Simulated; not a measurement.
# B on Rh(100): change of the work function, part 2 of 2

Wanted: Δφ(θ) for B/Rh(100), starting from the bridge site.

Plane-wave DFT, RPBE, built-in PAW (the session's first sound run).

So far, work function, upper face (eV): step 2 (the clean slab) 4.90; step 3 (37 atoms, coverage 0.111 ML, cell 3x3) 5.06; step 4 (17 atoms, coverage 0.25 ML, cell 2x2) 5.23; step 5 (18 atoms, coverage 0.5 ML, cell 2x2) 5.18.

## (6) The covered slab, k-mesh 11×11×1, coverage 1 ML

System of this step: BRh4 (B/Rh(100)). The cell holds 5 atoms: 4 Rh and 1 B. Its edges and angles: a = 2.687 Å, b = 2.687 Å, c = 25.570 Å, α = 90.0°, β = 90.0°, γ = 90.0°. Vacuum lies along c.

The input, input.yaml:

```yaml
crystal:
  lattice:
    - [2.6870057685, 0.0, 0.0]
    - [0.0, 2.6870057685, 0.0]
    - [0.0, 0.0, 25.5700982529]
  atoms:
    - { symbol: Rh, position: [0.5, 0.5, 0.3519736182] }
    - { symbol: Rh, position: [0.0, 0.0, 0.4262791599] }
    - { symbol: Rh, position: [0.5, 0.5, 0.5029707461] }
    - { symbol: Rh, position: [0.0, 0.0, 0.5769548638] }
    - { symbol: B, position: [0.5, 0.0, 0.6480263818] }
kpoints:
  mp_grid: { grid: [11, 11, 1] }
hamiltonian:
  xc: rpbe
scf:
  occupations: { method: fermi_dirac, width: 0.1 }
  convergence: { dr2_threshold: 1.0e-08 }
efield:
  axis: 3
  dipole_correction: true
  ramp_position: 0.97
  ramp_width: 0.06
relax:
  f_tol: 0.02
  max_steps: 60
  constraints: [{ sites: [0, 1] }]
output:
  bader: true
  write_potential: true
  write_density: true
  volumetric_format: npy
```

Started as:

```
$ dft run input.yaml --threads 4 --pin off --max-ram 12288MiB --backend cpu --events-out ev --progress --plain --runs-dir out
```

The job ended after 61 s (4 threads of Arm Neoverse V1, shared host; peak memory 0.58 GiB; 4 min of CPU time).

Step by step:

```csv
step,energy less that of the first step (eV),largest force component (eV/Å)
1,0.0000,2.5045
2,-0.3687,1.4455
3,-0.5064,0.8118
4,-0.5341,0.1628
5,-0.5352,0.0622
6,-0.5355,0.0026
```

The run keeps the 4 symmetry operations that it works with, so distortions that break them were not tested.

The atoms that moved most (Å):

```csv
atom,dx,dy,dz,length
B5,0.000,0.000,-0.232,0.232
Rh4,0.000,0.000,0.175,0.175
Rh3,0.000,0.000,-0.045,0.045
```

The relaxed structure:

```cif
data_structure
_symmetry_space_group_name_H-M 'P 1'
_symmetry_Int_Tables_number 1
_cell_length_a 2.6870
_cell_length_b 2.6870
_cell_length_c 25.5701
_cell_angle_alpha 90.000
_cell_angle_beta 90.000
_cell_angle_gamma 90.000
_cell_volume 184.62
loop_
_atom_site_label
_atom_site_type_symbol
_atom_site_fract_x
_atom_site_fract_y
_atom_site_fract_z
_atom_site_occupancy
Rh1 Rh 0.50000 0.50000 0.35197 1
Rh2 Rh 0.00000 0.00000 0.42628 1
Rh3 Rh 0.50000 0.50000 0.50122 1
Rh4 Rh 0.00000 0.00000 0.58381 1
B5 B 0.50000 0.00000 0.63894 1
```

The relaxation took 6 steps and lowered the energy by 0.54 eV; the largest force on the free atoms ends at 0.0026 eV/Å.

The covered face has 4.78 eV, -0.12 eV against the clean one; the bare back face has moved by -0.09 eV, a measure of how thin the slab is.

## (7) Work function against coverage

This step: plane-wave DFT, RPBE, built-in PAW; work function against coverage.

The runs are now put side by side.

This step gave:

- work function of the clean face: 4.902 eV
- largest change of the work function: 0.3300 eV

Table of work function of the covered face by coverage:

```csv
coverage (adsorbates/nm²),work function of the covered face (eV)
0.00,4.90
1.54,5.06
3.46,5.23
6.93,5.18
13.85,4.78
```

The dipole per adsorbate comes from the change of the cell's dipole. Coverage, by row:

```csv
coverage (1/nm²),coverage (ML),work function (eV),change (eV),"dipole per adsorbate, positive end outwards (debye)",mean height of the added atoms over the highest substrate atom (Å)
1.539,0.1111,5.055,0.153,-0.262,1.252
3.463,0.25,5.232,0.33,-0.253,1.284
6.925,0.5,5.178,0.2762,-0.119,1.261
13.85,1,4.778,-0.1237,0.007,1.41
```

## (8) The slab at 0.25 ML, atoms frozen

This step: plane-wave DFT, RPBE, built-in PAW.

System of this step: BRh16 (B/Rh(100)). The cell holds 17 atoms: 16 Rh and 1 B. Cell: a = 5.374 Å, b = 5.374 Å, c = 25.570 Å, α = 90.0°, β = 90.0°, γ = 90.0°. Vacuum lies along c.

To see where the charge goes, the covered slab, the bare substrate and the adsorbate layer are each run at the same frozen positions and on the same grid.

The input, input.yaml:

```yaml
crystal:
  lattice:
    - [5.374011537, 0.0, 0.0]
    - [0.0, 5.374011537, 0.0]
    - [0.0, 0.0, 25.5700982529]
  atoms:
    - { symbol: Rh, position: [0.25, 0.25, 0.3519736182] }
    - { symbol: Rh, position: [0.0, 0.0, 0.4262791599] }
    - { symbol: Rh, position: [0.25, 0.2513908415, 0.5030409276] }
    - { symbol: Rh, position: [-0.0120119586, 0.0, 0.580315816] }
    - { symbol: Rh, position: [0.25, 0.75, 0.3519736182] }
    - { symbol: Rh, position: [0.0, 0.5, 0.4262791599] }
    - { symbol: Rh, position: [0.25, 0.7486091585, 0.5030409276] }
    - { symbol: Rh, position: [0.0012890492, 0.5, 0.5775144274] }
    - { symbol: Rh, position: [0.75, 0.25, 0.3519736182] }
    - { symbol: Rh, position: [0.5, 0.0, 0.4262791599] }
    - { symbol: Rh, position: [0.75, 0.2534871057, 0.5026858492] }
    - { symbol: Rh, position: [0.5120119586, 0.0, 0.580315816] }
    - { symbol: Rh, position: [0.75, 0.75, 0.3519736182] }
    - { symbol: Rh, position: [0.5, 0.5, 0.4262791599] }
    - { symbol: Rh, position: [0.75, 0.7465128943, 0.5026858492] }
    - { symbol: Rh, position: [0.4987109508, 0.5, 0.5775144274] }
    - { symbol: B, position: [0.25, 0.0, 0.6305413173] }
kpoints:
  mp_grid: { grid: [6, 6, 1] }
hamiltonian:
  xc: rpbe
scf:
  occupations: { method: fermi_dirac, width: 0.1 }
  convergence: { dr2_threshold: 1.0e-08 }
efield:
  axis: 3
  dipole_correction: true
  ramp_position: 0.97
  ramp_width: 0.06
output:
  write_potential: true
  write_density: true
  volumetric_format: npy
```

Wall time 94 s (4 threads); peak memory 3.5 GiB; 6.1 min of CPU time.

This step gave:

| Item | Value |
| --- | --- |
| energy at zero smearing | -102714.4091 eV |
| work function, upper face | 5.232 eV |
| work function, lower face | 4.903 eV |
| dipole along the normal | -0.05251 e·Å |
| step between the vacuum levels | 0.3290 eV |

The work function of the upper face is 5.23 eV.

## (9) The substrate of the 0.25 ML cell alone

System of this step: B/Rh(100), substrate alone, atoms held. The cell holds 16 atoms: 16 Rh. Cell: a = 5.374 Å, b = 5.374 Å, c = 25.570 Å, α = 90.0°, β = 90.0°, γ = 90.0°. Vacuum lies along c.

The second part, atoms unmoved.

Changes to input.yaml since step 8:

```diff
@@ -22,3 +22,2 @@
     - { symbol: Rh, position: [0.4987109508, 0.5, 0.5775144274] }
-    - { symbol: B, position: [0.25, 0.0, 0.6305413173] }
 kpoints:
```

Wall time 88 s (4 threads); peak memory 3.4 GiB.

This step gave:

* energy at zero smearing: -102557.8025 eV
* work function, upper face: 4.889 eV
* dipole along the normal: -1.83e-4 e·Å

The work function of the upper face is 4.89 eV.

## (10) The adsorbate layer of the 0.25 ML cell alone

System of this step: B/Rh(100), adsorbate layer alone, atoms held. The cell holds 1 atom: 1 B. Cell: a = 5.374 Å, b = 5.374 Å, c = 25.570 Å, α = 90.0°, β = 90.0°, γ = 90.0°. Vacuum lies along c.

The third part; a free layer of atoms may carry a moment, so spin is on.

input.yaml, the sections that differ from step 9:

```yaml
crystal:
  lattice:
    - [5.374011537, 0.0, 0.0]
    - [0.0, 5.374011537, 0.0]
    - [0.0, 0.0, 25.5700982529]
  atoms:
    - { symbol: B, position: [0.25, 0.0, 0.6305413173], spin: 1.0 }
magnetization:
  spin_polarized: true
# kpoints, hamiltonian, scf, efield, output: as in step 9
```

Elapsed: 6.7 s, on 4 threads; peak memory 0.71 GiB.

This step gave:

- energy at zero smearing: -151.1464 eV
- total moment: 0.9981 μB
- site moments: 0.9467 μB
- work function, upper face: 3.970 eV
- dipole along the normal: 3.15e-7 e·Å

Site moment by atom:

```csv
atom,site moment (μB)
B1,0.947
```

The free layer carries a moment of 1.0 μB a cell.

## (11) Where the charge went at 0.25 ML

This step: plane-wave DFT, RPBE, built-in PAW; density difference on adsorption.

The densities of the parts are taken from that of the whole and averaged over planes; the first moment of what is left gives the step in the potential.

This step gave:

```yaml
largest_charge_moved: -0.003237 e/Å²
potential_step_from_the_moved_charge: 0.3277 eV
```

The electron density difference oscillates, so the rows of the table below give means over windows of 1 Å about each position, cut where the curve ends. Its maxima inside the range that stand out by 2 % of the span (Å: e/Å³): 10.1: 2.2e-4, 10.9: 1.8e-4, 12.5: 0.00138, 13.2: 0.00249, 14.8: 0.00102, 15.8: 0.0102. Its minima: 10.7: -1.3e-4, 11.9: -5.3e-4, 12.9: -5.1e-4, 14.2: -0.00507, 15.2: -0.00356, 16.3: -0.00246.

Planar mean, whole system less its parts. Electron density difference against z; means over each step:

z (Å), electron density difference (e/Å³) and a bar from the least value:
```
        4     0.0000 ##############
        5     0.0000 ##############
        6     0.0000 ##############
        7     0.0000 ##############
        8     0.0000 ##############
        9    -0.0001 ##############
       10     0.0001 ##############
       11     0.0001 ##############
       12    -0.0001 ##############
       13     0.0011 ###################
       14    -0.0030 
       15    -0.0007 ###########
       16     0.0034 ##############################
       17    -0.0007 ###########
       18     0.0000 ##############
       19     0.0000 ##############
       20     0.0000 ##############
       21     0.0000 ##############
```

Planar mean, whole system less its parts. The electrons moved below z by z:

```csv
z (Å),electrons moved below z (e/Å²)
4,1.2e-7
5,7.9e-7
6,5.4e-6
7,2.6e-5
8,5.2e-5
9,-8.5e-6
10,-5.8e-5
11,2.0e-5
12,-1.5e-4
13,1.9e-4
14,-9.9e-5
15,-0.00250
16,0.00141
17,7.4e-5
18,3.5e-6
19,3.6e-6
20,7.8e-7
21,1.0e-7
```

## (12) A changed input: basis.ecutwfc = "800 eV" and hamiltonian.xc = "pbesol"

This step: plane-wave DFT, RPBE, built-in PAW, but for the change named below.

System of this step: BRh4 (B/Rh(100)). The cell holds 5 atoms: 4 Rh and 1 B. Cell: a = 2.687 Å, b = 2.687 Å, c = 25.570 Å, α = 90.0°, β = 90.0°, γ = 90.0°. Vacuum lies along c.

A run with a changed input: it repeats the earlier run at 1 ML with basis.ecutwfc to 800 eV and hamiltonian.xc from rpbe to pbesol.

input.yaml, the sections that differ from step 10:

```yaml
crystal:
  lattice:
    - [2.6870057685, 0.0, 0.0]
    - [0.0, 2.6870057685, 0.0]
    - [0.0, 0.0, 25.5700982529]
  atoms:
    - { symbol: Rh, position: [0.5, 0.5, 0.3519736182] }
    - { symbol: Rh, position: [0.0, 0.0, 0.4262791599] }
    - { symbol: Rh, position: [0.5, 0.5, 0.5029707461] }
    - { symbol: Rh, position: [0.0, 0.0, 0.5769548638] }
    - { symbol: B, position: [0.5, 0.0, 0.6480263818] }
kpoints:
  mp_grid: { grid: [11, 11, 1] }
hamiltonian:
  xc: pbesol
relax:
  f_tol: 0.02
  max_steps: 60
  constraints: [{ sites: [0, 1] }]
output:
  bader: true
  write_potential: true
  write_density: true
  volumetric_format: npy
basis:
  ecutwfc: "800 eV"
# scf, efield: as in step 10
# magnetization: removed
```

Run time: 2 min. Hardware: 4 threads; peak memory 1.1 GiB.

Step by step:

```csv
step,energy less that of the first step (eV),largest force component (eV/Å)
1,0.0000,2.1940
2,-0.4212,1.6537
3,-0.6270,0.7943
4,-0.6396,0.2927
5,-0.6600,0.0169
```

The run keeps the 4 symmetry operations that it works with, so distortions that break them were not tested.

The atoms that moved most (Å):

```csv
atom,dx,dy,dz,length
B5,0.000,0.000,-0.440,0.440
Rh3,0.000,0.000,-0.129,0.129
```

Final coordinates:

```xyz
5
Lattice="2.6870 0.0000 0.0000 0.0000 2.6870 0.0000 0.0000 0.0000 25.5701" Properties=species:S:1:pos:R:3
Rh    1.3435    1.3435    9.0000
Rh    0.0000    0.0000   10.9000
Rh    1.3435    1.3435   12.7318
Rh    0.0000    0.0000   14.7487
B     1.3435    0.0000   16.1296
```

Numbers from this step:

```
energy at zero smearing        : -25503.9844 eV
work function, upper face      : 4.831 eV
work function, lower face      : 5.102 eV
dipole along the normal        : 0.01081 e·Å
step between the vacuum levels : -0.2710 eV
```

```csv
quantity,this run,earlier run,difference
"work function, upper face (eV)",4.831,4.778,0.053
"work function, lower face (eV)",5.102,4.813,0.29
dipole along the normal (e·Å),0.01081,0.001402,0.0094
```

What moves beyond 0.01 in its unit (for the dipole 0.5 % and 5e-5 e·Å): dipole along the normal (+0.00941 e·Å), work function, lower face (+0.289 eV) and work function, upper face (+0.0528 eV).

## (13) The same run with other settings

System of this step: Rh(100). The cell holds 4 atoms: 4 Rh. Cell: a = 2.687 Å, b = 2.687 Å, c = 23.700 Å, α = 90.0°, β = 90.0°, γ = 90.0°. Vacuum lies along c.

Another changed input: it repeats the earlier run at 0 ML with kpoints.mp_grid.grid from [11, 11, 1] to [14, 14, 1], hamiltonian.xc from rpbe to r2scan and magnetization to spin_polarized: true.

input.yaml, the sections that differ from step 12:

```yaml
crystal:
  lattice:
    - [2.6870057685, 0.0, 0.0]
    - [0.0, 2.6870057685, 0.0]
    - [0.0, 0.0, 23.7]
  atoms:
    - { symbol: Rh, position: [0.5, 0.5, 0.3797468354], spin: 0.2 }
    - { symbol: Rh, position: [0.0, 0.0, 0.4599156118], spin: 0.2 }
    - { symbol: Rh, position: [0.5, 0.5, 0.5400843882], spin: 0.2 }
    - { symbol: Rh, position: [0.0, 0.0, 0.6202531646], spin: 0.2 }
kpoints:
  mp_grid: { grid: [14, 14, 1] }
hamiltonian:
  xc: r2scan
output:
  write_potential: true
  write_density: true
  volumetric_format: npy
magnetization:
  spin_polarized: true
# scf, efield, relax: as in step 12
# basis: removed
```

Run time: 3.1 min. Hardware: 4 threads; peak memory 1.2 GiB.

Relaxation path:

```csv
step,energy less that of the first step (eV),largest force component (eV/Å)
1,0.0000,0.4510
2,-0.0135,0.1595
3,-0.0163,0.0049
```

The run keeps the 8 symmetry operations that it works with, so distortions that break them were not tested.

The atoms that moved most (Å):

```csv
atom,dx,dy,dz,length
Rh4,0.000,0.000,-0.065,0.065
```

Final coordinates:

```xyz
4
Lattice="2.6870 0.0000 0.0000 0.0000 2.6870 0.0000 0.0000 0.0000 23.7000" Properties=species:S:1:pos:R:3
Rh    1.3435    1.3435    9.0000
Rh    0.0000    0.0000   10.9000
Rh    1.3435    1.3435   12.8033
Rh    0.0000    0.0000   14.6345
```

Numbers from this step:

```
energy at zero smearing   : -25658.6479 eV
total moment              : 1.298 μB
site moments              : 0.6303, 0.1803, 0.1025, 0.3617 μB
work function, upper face : 5.069 eV
dipole along the normal   : -4.59e-4 e·Å
```

Site moment by atom:

```csv
atom,site moment (μB)
Rh1,0.630
Rh2,0.180
Rh3,0.103
Rh4,0.362
```

```csv
quantity,this run,earlier run,difference
"work function, upper face (eV)",5.069,4.902,0.17
dipole along the normal (e·Å),-4.59e-4,4.38e-5,-5.0e-4
total moment (μB),1.298,0,1.3
```

What moves beyond 0.01 in its unit (for the dipole 0.5 % and 5e-5 e·Å): total moment (+1.3 μB), work function, upper face (+0.167 eV) and dipole along the normal (-0.000503 e·Å).

## (14) What came out

* work function of the clean face: 4.90 eV
* work function at 0.11 ML: 5.06 eV
* work function at 0.25 ML: 5.23 eV
* work function at 0.5 ML: 5.18 eV
* work function at 1 ML: 4.78 eV
* dipole per adsorbate at 0.11 ML, positive end outwards: -0.26 D
* step of the potential from the moved charge at 0.25 ML, upper less lower side, atoms held: 0.328 eV

B raises the work function of Rh(100) at the lowest coverage, by 0.15 eV: the adsorbate layer has its negative end outwards. The slab has 4 layers, at the tabulated experimental lattice constant, one starting site was run, and quantum-size effects of a slab this thin can reach one or two tenths of an eV.

[Logs are printed without paths, hosts, clocks, repeated set-up lines and the standing remarks that a program may print on its own settings, such as how far it seeks lower states.]

[Hosts, paths, dates, database ids (printed as entryN), source tags and the programs' standing remarks are cut or masked in the printed files.]

[Maps of the electrostatic potential energy from the program leave out the sawtooth potential of an applied field or a dipole correction, so their vacuum need not be flat; planar profiles and work functions include it.]
